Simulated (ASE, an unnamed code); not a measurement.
## Σ13 (111) twist boundary in a Be2C-Be2B solid solution (234 atoms): a reference run and its variants

The cell holds 234 atoms: 62 C, 156 Be and 16 B. Cell: a = 11.219 Å, b = 11.219 Å, c = 17.064 Å, α = 90.0°, β = 90.0°, γ = 120.0°. It derives from Be2C and Be2B. Antifluorite-type Be2C lattice (a = 4.4005 Å, the value set for the mixture); two grains turned against each other by 27.80 deg about [111]; 1 x 1 coincidence cells, 1 lattice periods a grain, two boundaries a cell, upper grain shifted by [0, 0.474] of the boundary cell and opened by 0.91 Å, no atom removed; 16 of 78 C sites given to B at random (lattice constant by Vegard's rule between Be2C and Be2B); not relaxed, displaced by a Gaussian of 0.02 Å. Regions: lower grain, 117 atoms (30 C, 78 Be and 9 B); upper grain, 117 atoms (32 C, 78 Be and 7 B).

Geometry: as in the input.

Reference run: Kohn-Sham DFT, PBE, PAW (set soft_2), plane waves (unnamed code), cutoff 420 eV, Γ point, fermi-dirac smearing of 0.025 eV.

| Item | Value |
| --- | --- |
| r.m.s. force component | 0.8327 eV/Å |
| SCF cycles | 12 |
| time | 24 s on 8 threads of Arm Neoverse V1, shared host |

**Question.** The same geometry is run again with each of these changes. How far do the results move, and how long does each run take?
- band solver Davidson
- double precision throughout
- exchange-correlation on the plain grid
- looser SCF threshold
- tighter SCF threshold
- more empty bands
- Anderson mixing
- direct minimisation
- support functions low
- support functions medium
- support functions high
- support functions, mixed precision
- support functions, no search for missed states

Differences are against the plane-wave reference (Kohn-Sham DFT, PBE, PAW (set soft_2), plane waves), whose r.m.s. force component is 0.833 eV/Å. Energies are set beside the reference only for runs with its functional, potentials and electron count. Times are for 8 threads of Arm Neoverse V1, shared host.

```tsv
run	Δ force, r.m.s. (meV/Å)	share of r.m.s. force (%)	Δ energy (meV/atom)	cycles	time	host memory (GiB)
reference	-	-	-	12	24 s	2.8
band solver Davidson	0.011	0.0014	0	11	57 s	3.1
double precision throughout	0	0	0	12	55 s	2.3
exchange-correlation on the plain grid	0.51	0.0612	0.0132	11	21 s	2.7
looser SCF threshold	0.348	0.0418	3.0e-4	7	19 s	2.8
tighter SCF threshold	0.003	3.0e-4	0	14	25 s	2.8
more empty bands	0.005	7.0e-4	0	11	20 s	2.6
Anderson mixing	0.007	9.0e-4	0	16	26 s	2.8
direct minimisation	0.007	8.0e-4	0	10	3.2 min	3.5
support functions low	0.376	0.0451	-0.998	11	1.7 min	5.1
support functions medium	0.27	0.0325	-0.998	12	1.9 min	5.1
support functions high	0.237	0.0284	-1.05	20	8.4 min	9.4
support functions, mixed precision	0.27	0.0325	-0.998	12	1.9 min	4.7
support functions, no search for missed states	0.27	0.0325	-0.998	12	1.9 min	5.1
```

Double precision throughout had no effect here: forces stay within 0.002 meV/Å and the energy within 0.002 meV/atom. Among numerical settings that move the forces the force difference runs from 0.003 meV/Å (tighter SCF threshold) to 0.51 meV/Å (exchange-correlation on the plain grid). At 234 atoms the fastest of the runs at a preset level, support functions low, takes 4.3 times the time of plane waves, in 11 SCF cycles against 12. Differences between support functions and plane waves include what basis error the plane-wave run still has. 

[Logs are printed without paths, hosts, clocks, repeated set-up lines and the standing remarks that a program may print on its own settings, such as how far it seeks lower states.]

[Hosts, paths, dates, database ids (printed as entryN), source tags and the programs' standing remarks are cut or masked in the printed files.]
